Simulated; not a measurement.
# Simulated STM of V(100)-p(2x2)-Ce, top site, part 3 of 3

What would an STM show on V(100)-p(2x2)-Ce, top site at several biases?

Plane-wave DFT, PBE, built-in PAW (the session's first sound run).

So far, work function, upper face (eV): step 2 (relaxing the slab) 2.72; step 3 (band densities for the images) 2.70.

### Step 4. Another functional: hamiltonian.xc = "r2scan"

This step: plane-wave DFT, r2SCAN, built-in PAW; Tersoff-Hamann images, but for the change named below.

The geometry is kept and the functional is r2SCAN; other changes against the main runs: but for the change named below files and cutoff 420 → 500.

input.yaml reads:

```yaml
crystal:
  lattice:
    - [6.04, 0.0, 0.0]
    - [0.0, 6.04, 0.0]
    - [0.0, 0.0, 26.6806999327]
  atoms:
    - { symbol: V, position: [0.0, 0.0, 0.3185823468] }
    - { symbol: V, position: [0.0, 0.5, 0.3185823468] }
    - { symbol: V, position: [0.5, 0.0, 0.3185823468] }
    - { symbol: V, position: [0.5, 0.5, 0.3185823468] }
    - { symbol: V, position: [0.25, 0.25, 0.3751775638] }
    - { symbol: V, position: [0.25, 0.75, 0.3751775638] }
    - { symbol: V, position: [0.75, 0.25, 0.3751775638] }
    - { symbol: V, position: [0.75, 0.75, 0.3751775638] }
    - { symbol: V, position: [0.0, 0.0, 0.4288770965] }
    - { symbol: V, position: [0.0, 0.5, 0.4304323568] }
    - { symbol: V, position: [0.5, 0.0, 0.4304323568] }
    - { symbol: V, position: [0.5, 0.5, 0.4307833848] }
    - { symbol: V, position: [0.2555495127, 0.2555495127, 0.4868600292] }
    - { symbol: V, position: [0.2555495127, 0.7444504873, 0.4868600292] }
    - { symbol: V, position: [0.7444504873, 0.2555495127, 0.4868600292] }
    - { symbol: V, position: [0.7444504873, 0.7444504873, 0.4868600292] }
    - { symbol: V, position: [0.0, 0.0, 0.5324350195] }
    - { symbol: V, position: [0.0, 0.5, 0.5371474062] }
    - { symbol: V, position: [0.5, 0.0, 0.5371474062] }
    - { symbol: V, position: [0.5, 0.5, 0.5374292094] }
    - { symbol: Ce, position: [0.0, 0.0, 0.6125655476] }
kpoints:
  mp_grid: { grid: [10, 10, 1] }
hamiltonian:
  xc: r2scan
scf:
  occupations: { method: fermi_dirac, width: 0.05 }
  convergence: { dr2_threshold: 1.0e-09 }
  n_extra_bands: 39
efield:
  axis: 3
  dipole_correction: true
  ramp_position: 0.97
  ramp_width: 0.06
output:
  band_densities: [{ e_range: [-0.5, 0] }, { e_range: [0, 0.5] }]
  write_potential: true
  write_density: true
  volumetric_format: npy
```

Started as:

```bash
> dft run input.yaml --threads 4 --pin off --max-ram 12288MiB --backend cpu --events-out ev --progress --plain --runs-dir out
```

Numbers of over 12 decimals in the logs are rounded to 6 here.

The log of the run:

```text
[...]
Crystal: 21 atoms, lattice volume = 973.355 Å³
Basis set: ecut = 500 eV, 24697 PW (Γ), exchange–correlation on 180×180×800 points (64 copies of the dense FFT grid, shifted against one another)
Bands: 175, of which v1, the nominal top of the filled ones, is band 136 counted from 1 (135 counted from 0)
Symmetry: 8 space group operations
[...]
k-points: 21 of 100
[...]
SCF iter   1: F=—  HF=-64955.758430 eV  |F-HF|=—  |Δ(HF+E_count)|=         —  Δρ=1.02e-1  dr2=5.68e2  dr2_τ=4.05e0  ethr=3.10e-3  p=0.000 e·Å  D=1.02e-7 V/Å  ΔV_dip=-0.00 eV  dr2_dipole=8.68e0  V_vac-E_F(+/−)=8.96/8.96 eV  ⟨swp⟩=9.9  Hψ=18759  notcnv=0  defer=71
[...]
SCF iter  18: F=—  HF=-64918.018183 eV  |F-HF|=—  |Δ(HF+E_count)|=         —  Δρ=2.38e-3  dr2=9.77e-2  dr2_τ=1.17e-3  ethr=2.16e-6  p=0.227 e·Å  D=4.21e-2 V/Å  ΔV_dip=-1.12 eV  dr2_dipole=3.07e-2  V_vac-E_F(+/−)=2.75/3.87 eV  ⟨swp⟩=3.8  Hψ=6024  notcnv=0  defer=125
[...]
iteration 18: the lowest order of the open f orbitals that was found in this iteration's bands is taken; no other order was found there
SCF iter  19: F=—  HF=-64917.967121 eV  |F-HF|=—  |Δ(HF+E_count)|=   5.11e-2  Δρ=5.51e-4  dr2=1.27e-2  dr2_τ=3.57e-4  ethr=2.16e-6  p=0.245 e·Å  D=4.56e-2 V/Å  ΔV_dip=-1.22 eV  dr2_dipole=4.74e-3  V_vac-E_F(+/−)=2.67/3.88 eV  ⟨swp⟩=5.2  Hψ=9478  notcnv=0  defer=119
[...]
SCF iter  31: F=-64917.966181 eV  HF=-64917.966181 eV  |F-HF|=5.97e-10  |Δ(HF+E_count)|=  1.67e-10  Δρ=1.94e-7  dr2=7.79e-10  dr2_τ=8.93e-13  ethr=1.00e-12  p=0.243 e·Å  D=4.52e-2 V/Å  ΔV_dip=-1.21 eV  dr2_dipole=1.23e-10  V_vac-E_F(+/−)=2.68/3.88 eV  ⟨swp⟩=29.1  Hψ=24333  notcnv=0
SCF 1 converged in 31 iterations: F = -64917.966181 eV  dr2 = 7.79e-10
[...]
SCF converged after 31 iterations
Free energy (F): -64917.966181 eV
[...]
Internal energy: -64917.729894 eV  (E = F + TS)
E sigma→0 (E₀):  -64917.848038 eV
Entropy (-TS):   -0.236287 eV (-11.252 meV/atom)
Fermi energy:    2.959012 eV
Dipole field:    D = 0.045234 V/Å  (p = 0.243317 e·Å, saw-weighted, corrected)
Work function:   Φ+ = 2.6770 eV   Φ− = 3.8839 eV
[...]
--- Band table (eV; the first three rows and the last of 21) ---
  k-point 0: bands = [... 132 lower, 2.9629, 3.0969, 3.0969, 3.1785, 3.1785, 3.2492, 3.2544, 3.2544, ... 35 higher]
  k-point 1: bands = [... 132 lower, 2.9469, 3.0399, 3.0804, 3.1682, 3.1727, 3.2207, 3.2374, 3.2464, ... 35 higher]
  k-point 2: bands = [... 132 lower, 2.8924, 2.9526, 3.0229, 3.0452, 3.1440, 3.1587, 3.1953, 3.2340, ... 35 higher]
  k-point 20: bands = [... 132 lower, 2.4489, 2.4624, 2.4756, 2.4756, 2.5291, 2.5291, 2.9569, 3.1600, ... 35 higher]
--- Band densities, each state counted as filled ---
  window                                       electrons  max residual (eV)  cut levels
  e_range: [-0.5, 0]                           15.720000             2.7e-6           0
  e_range: [0, 0.5]                            23.100000             6.4e-5           0
```

Wall time 23 min (4 threads of Arm Neoverse V2, shared host); peak memory 8.4 GiB.

Numbers from this step:

```
energy at zero smearing                    : -64917.8480 eV
work function, upper face                  : 2.677 eV
work function, lower face                  : 3.884 eV
dipole along the normal                    : 0.2433 e·Å
decay constant at -0.5 V                   : 0.8731 Å⁻¹
corrugation at -0.5 V, setpoint from 2.5 Å : 1.222 Å
decay constant at +0.5 V                   : 0.8682 Å⁻¹
step between the vacuum levels             : -1.207 eV
```

Tip height over the top atom over a1 and a2. Constant current at the density 1.229e-03 e/Å^3, sample bias +0.5 V.

Values in Å, 12 rows by 16 columns, each cell a mean:
```
2.31 2.47 2.62 2.68 2.70 2.69 2.67 2.64 2.64 2.66 2.68 2.70 2.69 2.64 2.53 2.37
2.59 2.61 2.63 2.63 2.62 2.59 2.56 2.54 2.54 2.55 2.58 2.61 2.63 2.63 2.61 2.60
2.69 2.67 2.62 2.56 2.49 2.42 2.37 2.34 2.33 2.36 2.40 2.46 2.53 2.60 2.66 2.69
2.71 2.68 2.59 2.48 2.34 2.21 2.12 2.06 2.05 2.09 2.17 2.29 2.43 2.55 2.65 2.70
2.68 2.65 2.55 2.41 2.23 2.03 1.89 1.79 1.78 1.85 1.98 2.16 2.35 2.50 2.62 2.67
2.66 2.62 2.52 2.37 2.18 1.95 1.77 1.64 1.63 1.72 1.88 2.10 2.31 2.47 2.60 2.65
2.66 2.63 2.53 2.38 2.18 1.96 1.79 1.67 1.65 1.74 1.89 2.11 2.32 2.48 2.60 2.65
2.69 2.65 2.56 2.43 2.25 2.07 1.94 1.85 1.84 1.90 2.02 2.19 2.37 2.52 2.63 2.68
2.71 2.68 2.60 2.50 2.38 2.26 2.19 2.14 2.13 2.17 2.23 2.34 2.46 2.57 2.66 2.70
2.68 2.66 2.63 2.58 2.53 2.47 2.43 2.40 2.40 2.42 2.45 2.51 2.56 2.61 2.65 2.67
2.54 2.58 2.63 2.65 2.65 2.63 2.60 2.58 2.57 2.59 2.62 2.64 2.65 2.64 2.59 2.55
2.06 2.45 2.61 2.68 2.71 2.70 2.68 2.65 2.65 2.67 2.69 2.71 2.70 2.65 2.52 2.30
```
Columns: a1 from 0 to 0.978; rows upwards: a2 from 0 to 0.978.

The work function comes to 2.68 eV, -0.03 eV from the first level.

### Step 5. Another functional: hamiltonian.xc = "lda"

This step: plane-wave DFT, LDA, built-in PAW; Tersoff-Hamann images, but for the change named below.

The geometry is kept and the functional is LDA; other changes against the main runs: but for the change named below files.

Edit input.yaml of step 4 so:

```diff
@@ -30,3 +30,3 @@
 hamiltonian:
-  xc: r2scan
+  xc: lda
 scf:
```

The log of the run:

```text
[...]
Crystal: 21 atoms, lattice volume = 973.355 Å³
Basis set: ecut = 420 eV, 19005 PW (Γ)
Bands: 175, of which v1, the nominal top of the filled ones, is band 136 counted from 1 (135 counted from 0)
Symmetry: 8 space group operations
[...]
k-points: 21 of 100
[...]
SCF iter   1: F=—  HF=-63591.785588 eV  |F-HF|=—  |Δ(HF+E_count)|=         —  Δρ=2.05e-2  dr2=8.34e0  ethr=1.77e-3  p=0.275 e·Å  D=5.12e-2 V/Å  ΔV_dip=-1.37 eV  dr2_dipole=7.70e-4  V_vac-E_F(+/−)=2.75/4.12 eV  ⟨swp⟩=9.9  Hψ=16823  notcnv=0  defer=1
[...]
SCF iter  20: F=-63591.481394 eV  HF=-63591.481394 eV  |F-HF|=6.11e-10  |Δ(HF+E_count)|=  2.18e-10  Δρ=2.08e-7  dr2=8.57e-10  ethr=1.00e-12  p=0.242 e·Å  D=4.49e-2 V/Å  ΔV_dip=-1.20 eV  dr2_dipole=5.40e-11  V_vac-E_F(+/−)=2.91/4.10 eV  ⟨swp⟩=14.0  Hψ=11786  notcnv=0
SCF 1 converged in 20 iterations: F = -63591.481394 eV  dr2 = 8.57e-10
[...]
SCF converged after 20 iterations
Free energy (F): -63591.481394 eV
[...]
Internal energy: -63591.209203 eV  (E = F + TS)
E sigma→0 (E₀):  -63591.345298 eV
Entropy (-TS):   -0.272192 eV (-12.962 meV/atom)
Fermi energy:    2.702349 eV
Dipole field:    D = 0.044901 V/Å  (p = 0.241525 e·Å, saw-weighted, corrected)
Work function:   Φ+ = 2.9050 eV   Φ− = 4.1030 eV
[...]
--- Band table (eV; the first three rows and the last of 21) ---
  k-point 0: bands = [... 132 lower, 2.7116, 2.8460, 2.8460, 2.9172, 2.9172, 2.9310, 2.9519, 2.9519, ... 35 higher]
  k-point 1: bands = [... 132 lower, 2.6929, 2.7651, 2.8374, 2.9012, 2.9075, 2.9225, 2.9354, 2.9685, ... 35 higher]
  k-point 2: bands = [... 132 lower, 2.6333, 2.6794, 2.7520, 2.7904, 2.8873, 2.8939, 2.8965, 2.9692, ... 35 higher]
  k-point 20: bands = [... 132 lower, 2.1951, 2.2259, 2.2393, 2.2393, 2.3425, 2.3425, 2.6531, 2.8749, ... 35 higher]
--- Band densities, each state counted as filled ---
  window                                       electrons  max residual (eV)  cut levels
  e_range: [-0.5, 0]                           17.560000             3.0e-6           0
  e_range: [0, 0.5]                            26.200000             2.8e-5           0
```

Run time: 4 min. Hardware: 4 threads; peak memory 5.6 GiB.

This step gave:

```
energy at zero smearing        : -63591.3453 eV
work function, upper face      : 2.905 eV
work function, lower face      : 4.103 eV
dipole along the normal        : 0.2415 e·Å
decay constant at -0.5 V       : 0.8846 Å⁻¹
decay constant at +0.5 V       : 0.8847 Å⁻¹
step between the vacuum levels : -1.198 eV
```

The work function comes to 2.91 eV, +0.20 eV from the first level.

### Step 6. Varying the input

This step: plane-wave DFT, PBE, built-in PAW; Tersoff-Hamann images.

A run with a changed input: it repeats the earlier run that gave the images with kpoints.mp_grid.grid from [10, 10, 1] to [3, 3, 1]; its output block differs too.

Edit input.yaml of step 5 so:

```diff
@@ -28,5 +28,5 @@
 kpoints:
-  mp_grid: { grid: [10, 10, 1] }
+  mp_grid: { grid: [3, 3, 1] }
 hamiltonian:
-  xc: lda
+  xc: pbe
 scf:
```

The log of the run:

```text
[...]
Crystal: 21 atoms, lattice volume = 973.355 Å³
Basis set: ecut = 420 eV, 19005 PW (Γ)
Bands: 175, of which v1, the nominal top of the filled ones, is band 136 counted from 1 (135 counted from 0)
Symmetry: 8 space group operations
[...]
k-points: 3 of 9
[...]
SCF iter   1: F=—  HF=-64811.944217 eV  |F-HF|=—  |Δ(HF+E_count)|=         —  Δρ=1.62e-2  dr2=6.76e0  ethr=1.77e-3  p=0.275 e·Å  D=5.12e-2 V/Å  ΔV_dip=-1.37 eV  dr2_dipole=5.13e-1  V_vac-E_F(+/−)=2.41/3.78 eV  ⟨swp⟩=10.3  Hψ=2486  notcnv=0
[...]
SCF iter  16: F=-64811.741493 eV  HF=-64811.741493 eV  |F-HF|=5.09e-11  |Δ(HF+E_count)|=   2.38e-9  Δρ=1.90e-7  dr2=6.76e-10  ethr=1.00e-12  p=0.238 e·Å  D=4.42e-2 V/Å  ΔV_dip=-1.18 eV  dr2_dipole=1.07e-10  V_vac-E_F(+/−)=2.69/3.87 eV  ⟨swp⟩=15.3  Hψ=1540  notcnv=0
SCF 1 converged in 16 iterations: F = -64811.741493 eV  dr2 = 6.76e-10
[...]
SCF converged after 16 iterations
Free energy (F): -64811.741493 eV
[...]
Internal energy: -64811.477496 eV  (E = F + TS)
E sigma→0 (E₀):  -64811.609495 eV
Entropy (-TS):   -0.263998 eV (-12.571 meV/atom)
Fermi energy:    2.960428 eV
Dipole field:    D = 0.044191 V/Å  (p = 0.237706 e·Å, saw-weighted, corrected)
Work function:   Φ+ = 2.6920 eV   Φ− = 3.8710 eV
[...]
--- Band table (eV) ---
  k-point 0: bands = [... 132 lower, 2.9643, 3.1014, 3.1014, 3.1725, 3.1725, 3.2028, 3.2179, 3.2179, ... 35 higher]
  k-point 1: bands = [... 132 lower, 2.8163, 2.8786, 2.9475, 2.9530, 3.0089, 3.0507, 3.1101, 3.1423, ... 35 higher]
  k-point 2: bands = [... 132 lower, 2.5869, 2.6539, 2.6610, 2.7005, 2.7881, 3.0167, 3.0305, 3.1384, ... 35 higher]
--- Band densities, each state counted as filled ---
  window                                       electrons  max residual (eV)  cut levels
  e_range: [-0.5, 0]                           17.777778             3.0e-6           0
  e_range: [0, 0.5]                            24.444444             1.9e-5           0
```

Elapsed: 28 s, on 4 threads; peak memory 2.4 GiB.

| quantity | this run | earlier run | difference |
| --- | --- | --- | --- |
| work function, upper face (eV) | 2.692 | 2.703 | -0.011 |
| work function, lower face (eV) | 3.871 | 3.868 | 0.0025 |
| dipole along the normal (e·Å) | 0.2377 | 0.2349 | 0.0028 |
| decay constant at -0.5 V (Å⁻¹) | 0.8448 | 0.8509 | -0.0061 |
| decay constant at +0.5 V (Å⁻¹) | 0.8491 | 0.8527 | -0.0036 |
| corrugation at +0.5 V, setpoint from 2.5 Å (Å) | 1.219 | 1.217 | 0.0025 |

What moves beyond 0.01 in its unit (for the dipole 0.5 % and 5e-5 e·Å, for corrugations under 0.1 Å a tenth of their size): dipole along the normal (+0.00282 e·Å) and work function, upper face (-0.0115 eV).

The change shows in the results, which are not taken further.

### Step 7. Varying the input

Another changed input: it repeats the earlier run that gave the images with scf.occupations.method from fermi_dirac to cold, scf.occupations.width from 0.05 to 0.3 and basis.ecutrho_ratio to 9; its output block differs too.

Edit input.yaml of step 6 so:

```diff
@@ -28,3 +28,3 @@
 kpoints:
-  mp_grid: { grid: [3, 3, 1] }
+  mp_grid: { grid: [10, 10, 1] }
 hamiltonian:
@@ -32,3 +32,3 @@
 scf:
-  occupations: { method: fermi_dirac, width: 0.05 }
+  occupations: { method: cold, width: 0.3 }
   convergence: { dr2_threshold: 1.0e-09 }
@@ -45 +45,3 @@
   volumetric_format: npy
+basis:
+  ecutrho_ratio: 9
```

The log of the run:

```text
[...]
Crystal: 21 atoms, lattice volume = 973.355 Å³
Basis set: ecut = 420 eV, 19005 PW (Γ)
Bands: 175, of which v1, the nominal top of the filled ones, is band 136 counted from 1 (135 counted from 0)
Symmetry: 8 space group operations
[...]
k-points: 21 of 100
[...]
SCF iter   1: F=—  HF=-64850.840811 eV  |F-HF|=—  |Δ(HF+E_count)|=         —  Δρ=1.00e-1  dr2=5.93e2  ethr=3.10e-3  p=-0.000 e·Å  D=-1.80e-8 V/Å  ΔV_dip=0.00 eV  dr2_dipole=7.14e0  V_vac-E_F(+/−)=9.10/9.10 eV  ⟨swp⟩=8.9  Hψ=18307  notcnv=0
[...]
SCF iter  32: F=-64811.568818 eV  HF=-64811.568818 eV  |F-HF|=7.13e-10  |Δ(HF+E_count)|=  3.20e-10  S|Δr|=    0.00e0  Δρ=1.64e-7  dr2=5.77e-10  ethr=1.00e-12  p=0.216 e·Å  D=4.02e-2 V/Å  ΔV_dip=-1.07 eV  dr2_dipole=8.92e-11  V_vac-E_F(+/−)=2.74/3.82 eV  ⟨swp⟩=1.0  Hψ=7787  notcnv=0
SCF 1 converged in 32 iterations: F = -64811.568818 eV  dr2 = 5.77e-10
[...]
SCF converged after 32 iterations
Stability not checked: this state was not tested for a lower state beside it, because cold or Methfessel-Paxton smearing, or corrected tetrahedra, fill the levels in a way that the test cannot read (fill_not_monotonic; see scf.lower_state_search)
Free energy (F): -64811.568818 eV
[...]
Internal energy: -64811.626585 eV  (E = F + TS)
E sigma→0 (E₀):  -64811.588074 eV
Entropy (-TS):   0.057767 eV (2.751 meV/atom)
Fermi energy:    2.950833 eV
Step filling:    the computed levels leave a gap of 0.0035 eV = 0.0 smearing widths at the electron count; against every level under it full and every level over it empty, smearing changes F+E_penalty+E_count by +52.984 meV and its σ→0 estimate by +33.729 meV
Dipole field:    D = 0.040178 V/Å  (p = 0.216119 e·Å, saw-weighted, corrected)
Work function:   Φ+ = 2.7431 eV   Φ− = 3.8150 eV
[...]
--- Band table (eV; the first three rows and the last of 21) ---
  k-point 0: bands = [... 132 lower, 2.9551, 3.1141, 3.1141, 3.2069, 3.2238, 3.2238, 3.2399, 3.2399, ... 35 higher]
  k-point 1: bands = [... 132 lower, 2.9388, 3.0343, 3.1015, 3.1940, 3.2073, 3.2204, 3.2346, 3.2428, ... 35 higher]
  k-point 2: bands = [... 132 lower, 2.8854, 2.9434, 3.0243, 3.0470, 3.1595, 3.2203, 3.2242, 3.2347, ... 35 higher]
  k-point 20: bands = [... 132 lower, 2.4614, 2.4866, 2.5006, 2.5006, 2.5909, 2.5909, 2.9312, 3.2048, ... 35 higher]
--- Band densities, each state counted as filled ---
  window                                       electrons  max residual (eV)  cut levels
  e_range: [-0.5, 0]                           17.540000             1.4e-6           0
  e_range: [0, 0.5]                            25.160000             1.0e-5           0
```

Elapsed: 9.6 min, on 4 threads; peak memory 6.2 GiB.

| quantity | this run | earlier run | difference |
| --- | --- | --- | --- |
| work function, upper face (eV) | 2.743 | 2.703 | 0.040 |
| work function, lower face (eV) | 3.815 | 3.868 | -0.053 |
| dipole along the normal (e·Å) | 0.2161 | 0.2349 | -0.019 |
| decay constant at -0.5 V (Å⁻¹) | 0.8531 | 0.8509 | 0.0022 |
| decay constant at +0.5 V (Å⁻¹) | 0.8519 | 0.8527 | -7.9e-4 |
| corrugation at +0.5 V, setpoint from 2.5 Å (Å) | 1.130 | 1.217 | -0.087 |

What moves beyond 0.01 in its unit (for the dipole 0.5 % and 5e-5 e·Å, for corrugations under 0.1 Å a tenth of their size): dipole along the normal (-0.0188 e·Å), corrugation at +0.5 V, setpoint from 2.5 Å (-0.0865 Å), work function, lower face (-0.0535 eV) and work function, upper face (+0.0396 eV).

The change shows in the results, which are not taken further.

### Step 8. Summary of results

```
work function                                                         : 2.70 eV
filled states, sample bias -0.1 V, setpoint the mean density at 2.5 Å : corrugation 0.76 Å, highest 1.2 Å off the nearest upper atom (Ce)
filled states, sample bias -0.1 V, setpoint the mean density at 4 Å   : corrugation 0.34 Å, highest 1.5 Å off the nearest upper atom (Ce)
filled states, sample bias -0.5 V, setpoint the mean density at 4 Å   : corrugation 0.90 Å, highest over Ce
filled states, sample bias -1 V, setpoint the mean density at 2.5 Å   : corrugation 1.5 Å, highest over Ce
filled states, sample bias -1 V, setpoint the mean density at 4 Å     : corrugation 0.86 Å, highest over Ce
empty states, sample bias +0.1 V, setpoint the mean density at 4 Å    : corrugation 0.91 Å, highest over Ce
empty states, sample bias +0.5 V, setpoint the mean density at 2.5 Å  : corrugation 1.2 Å, highest 1.5 Å off the nearest upper atom (Ce)
empty states, sample bias +0.5 V, setpoint the mean density at 4 Å    : corrugation 0.69 Å, highest over Ce
empty states, sample bias +1 V, setpoint the mean density at 4 Å      : corrugation 1.9 Å, highest over Ce
```

**Reading.** The bright spots lie over a site between the upper atoms or, by bias and height, over Ce in the filled states and over Ce or, by bias and height, over a site between the upper atoms in the empty states, with corrugations from 0.34 to 1.9 Å. Atoms moved by up to 1.8 Å in the relaxation, so the end structure is to be read from its coordinates and not from the name. Between 3 and 5 Å the density falls as exp(−2κz) with κ from 0.71 to 0.87 Å⁻¹, so the current drops by a factor of 4.2 to 5.7 per ångström. Windows of 0.1 eV or less hold few states of the mesh, so their images are sensitive to sampling. The Tersoff-Hamann model takes an s-wave tip and leaves out forces between tip and sample. Images nearer than 3 Å are at the edge of what it can describe. The in-plane cell was held at the value typed in, not relaxed. The main runs have no spin polarisation; a magnetic state could lie lower and would change these results. Spin-orbit coupling is left out, which matters for the bands of elements this heavy.

[Logs are printed without paths, hosts, clocks, repeated set-up lines and the standing remarks that a program may print on its own settings, such as how far it seeks lower states.]

[Hosts, paths, dates, database ids (printed as entryN), source tags and the programs' standing remarks are cut or masked in the printed files.]
